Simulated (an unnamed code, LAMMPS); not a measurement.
# A frame of liquid (Cs,Rb)Br from 1020 K, run at 900 K (90 atoms): a short ab initio trajectory, part 3 of 3

Wanted: a short trajectory of a frame of liquid (Cs,Rb)Br from 1020 K, run at 900 K (90 atoms) with its pair distributions.

unnamed code; Kohn-Sham DFT, PBE, PAW (set soft_2), plane waves.

The cell: 19 Cs, 26 Rb and 45 Br. The network of bonds at the start is that of the classical potential that made the cell. The cell was made at 1020 K but the dynamics is set to 900 K: the trajectory isn't one at 1020 K. The ion parameters were fitted for water, not for melts. The Brillouin zone is sampled at Γ only, in a cell whose shortest periodic width is 17 Å.

So far, density (g/cm³): step 4 (distances and neighbours late in the run) 3.00.

## Step 5: Single point at the last frame (continued)

The levels nearest the highest filled one (over half full), pooled over k-points and spins:

```
level less the highest filled one (eV)  occupation
                                -0.303           2
                                -0.280           2
                                -0.255           2
                                -0.245           2
                                -0.133           2
                                     0           2
                                  2.89           0
                                  3.64           0
                                  3.69           0
                                  3.80           0
                                  3.84           0
                                  3.90           0
```

Electrostatic potential energy in the ac plane at fractional y = 0.360, with atoms of Cs and Rb and Br within 0.2 Å of it. With pseudopotentials it is smooth inside the atoms' cores, unlike the true potential.

Ten even steps from '0' (-60 eV) to '9' (7 eV), each cell a mean:
```
99988889999999999860002799999999999999999999
99731148999999999986457899999999999999843479
99610037999999999999999999999999999999500049
99876689999999999999999999999999999999854589
99999999999999999999999999999999999999999999
99999999999999999999999999999999999999999999
99999999999876678999999999986446899999999999
99999999999720027999999999971001799999999999
99999999999731137999999999985335899997213899
99988889999988889999999999999889999995101799
98655567999999999999999999999999999999878999
98556557999999999999999999999999999999999999
99766678999999999889999999999999999999999999
99999999999999987546899999999999987678999999
85357999999999986314799999999999855556899999
50004899999999998878899999999999865556899999
85347999999999999999999999999999988889999999
99999999999999878999998888999999999999999999
99999999999998424899987667899999999999999999
79999999999999767999998778999999999999998545
48999999999999999999999999999999999999985000
79999999999999999999999999987789999999997434
99999999999999999998889999962269999999999999
99999999999999999974226899987789999999999999
```
Columns run along a (16.7 Å; values clipped at the 3rd and 97th percentile), rows up along c (16.7 Å). Atoms in or near the plane, at fractional coordinates: Cs at (0.10, 0.52), Rb at (0.31, 0.67), Rb at (0.10, 0.90), Rb at (0.96, 0.14), Rb at (0.47, 0.98), Rb at (0.68, 0.68), Br at (0.92, 0.89), Br at (0.05, 0.35).

Valence density in the ac plane at fractional y = 0.360, with atoms of Cs and Rb and Br within 0.2 Å of it. It is the smooth field of the valence electrons, not physical close to the nuclei.

Values in e/Å³, 13 rows by 16 columns, each cell a mean:
```
0.1 0.9 0.5 0.0 0.0 0.0 0.4 1.6 0.6 0.0 0.1 0.0 0.0 0.1 0.5 0.3
0.2 1.4 0.9 0.0 0.0 0.0 0.0 0.1 0.0 0.0 0.0 0.0 0.0 0.3 0.8 0.7
0.0 0.1 0.0 0.0 0.0 0.0 0.0 0.0 0.0 0.0 0.0 0.0 0.0 0.0 0.2 0.1
0.0 0.0 0.0 0.0 0.5 0.7 0.1 0.0 0.0 0.1 0.9 0.7 0.0 0.0 0.1 0.0
0.0 0.0 0.0 0.0 1.2 1.4 0.1 0.1 0.1 0.1 1.2 1.0 0.1 0.5 0.8 0.2
0.2 0.7 0.5 0.0 0.1 0.1 0.0 0.1 0.0 0.0 0.0 0.0 0.0 0.4 0.7 0.2
0.3 0.8 0.6 0.1 0.0 0.0 0.1 0.0 0.0 0.0 0.0 0.0 0.0 0.0 0.0 0.0
0.4 0.4 0.1 0.0 0.0 0.2 1.3 0.5 0.0 0.0 0.0 0.1 0.7 0.6 0.1 0.0
0.8 0.8 0.1 0.0 0.0 0.1 0.4 0.2 0.0 0.0 0.0 0.1 0.8 0.6 0.1 0.1
0.2 0.2 0.0 0.0 0.2 0.6 0.3 0.1 0.3 0.1 0.0 0.0 0.0 0.0 0.0 0.0
0.2 0.0 0.0 0.0 0.2 0.7 0.3 0.1 0.5 0.2 0.0 0.0 0.0 0.0 0.3 1.0
0.4 0.0 0.0 0.0 0.0 0.0 0.0 0.0 0.0 0.2 0.5 0.2 0.0 0.0 0.5 1.5
0.0 0.1 0.1 0.0 0.0 0.0 0.2 1.0 0.3 0.3 0.8 0.3 0.0 0.0 0.0 0.1
```
Columns run along a (16.7 Å), rows up along c (16.7 Å). Atoms in or near the plane, at fractional coordinates: Cs at (0.10, 0.52), Rb at (0.31, 0.67), Rb at (0.10, 0.90), Rb at (0.96, 0.14), Rb at (0.47, 0.98), Rb at (0.68, 0.68), Br at (0.92, 0.89), Br at (0.05, 0.35).

Mean intrinsic-atomic-orbital charges: Br -0.78, Cs +0.80, Rb +0.77 e. The largest share in the top eV of filled states is Br p (98 % of the projected weight), and in the lowest eV of empty states Rb s (46 % of the projected weight).

A closer look about Cs11, which bears the longest force: 10 atoms, nearest first, numbered in the order of the input, with positions taken from that point.

```
atom      x      y      z  distance (Å)  bonds  intrinsic-atomic-orbital charge (e)     Fx     Fy  Fz (eV/Å)
Cs11   0.00   0.00   0.00          0.00      4                                 0.80   0.07   0.08       1.50
Br59  -0.81  -0.06  -2.92          3.03      5                                -0.79  -0.71  -0.57      -1.00
Br78   2.28   2.60   0.16          3.47      6                                -0.78   0.31  -0.14      -0.33
Br57   2.88  -1.89  -0.94          3.57      6                                -0.77   0.24   0.07       0.01
Br81  -3.55  -0.38   1.51          3.88      5                                -0.78  -0.06  -0.53      -0.33
Rb21   3.51  -0.11   2.43          4.27      6                                 0.77  -0.08  -0.16       0.22
Rb23  -2.29  -3.06  -2.11          4.37      4                                 0.77   0.25  -0.38       0.22
Br64   0.59  -2.11   3.78          4.37      4                                -0.77   0.25   0.10      -0.37
Br49  -0.09   3.08   3.10          4.37      3                                -0.79   0.05   0.17       0.35
 Cs9   0.96   2.46  -3.50          4.38      5                                 0.82   0.28   0.37       0.02
```

The column of bonds counts only the pairs Br-Rb within 4.33 Å, Br-Cs within 4.26 Å; other neighbours, such as metal atoms beside each other in a compound, aren't counted, and periodic images can show an atom twice.

## Step 6: Results

| Item | Value |
| --- | --- |
| mean temperature, second half | 903.9 K |
| temperature swing, second half | 17.62 K |
| mean pressure, second half | 0.8979 GPa |
| slope of the conserved energy against time, by least squares | -0.064 meV/atom/ps |
| free energy per atom | -3534.2603 eV/atom |
| pressure | 0.6696 GPa |
| r.m.s. force component | 0.3098 eV/Å |
| gap (highest filled to lowest empty level) | 2.888 eV |
| wall time of the 2 DFT runs | 7 min |

In words: Over the second half of 80 fs the temperature averages 904 K, falling from about 920 to 876 K (means over the first and last quarter of that half). The conserved energy stays within 0.0042 meV/atom, peak to peak. The run spans 0.08 ps, too short for its means to be equilibrium values. The highest filled and lowest empty levels differ by 2.89 eV (at Γ alone); a semilocal functional tends to put such gaps too low. In a disordered cell it changes from sample to sample and from frame to frame.

What to keep in mind: The pressure of a single frame lacks the kinetic term, about 0.24 GPa here.

Measured cost of this study's runs, whether or not they are used above (Cs19Rb26Br45, 90 atoms), on shared hosts:

| program | run | level | k-mesh | cutoff | hardware | wall time |
| --- | --- | --- | --- | --- | --- | --- |
| unnamed code | dynamics of 40 steps | PBE | 1×1×1 | 420 eV | 4 threads of AMD EPYC 9R45 (Zen 5) | 6.6 min |
| unnamed code | SCF and DOS | PBE | 1×1×1 | 420 eV | 4 threads of AMD EPYC 9R45 (Zen 5) | 26 s |

[Logs are printed without paths, hosts, clocks, repeated set-up lines and the standing remarks that a program may print on its own settings, such as how far it seeks lower states.]

[Hosts, paths, dates, database ids (printed as entryN), source tags and the programs' standing remarks are cut or masked in the printed files.]
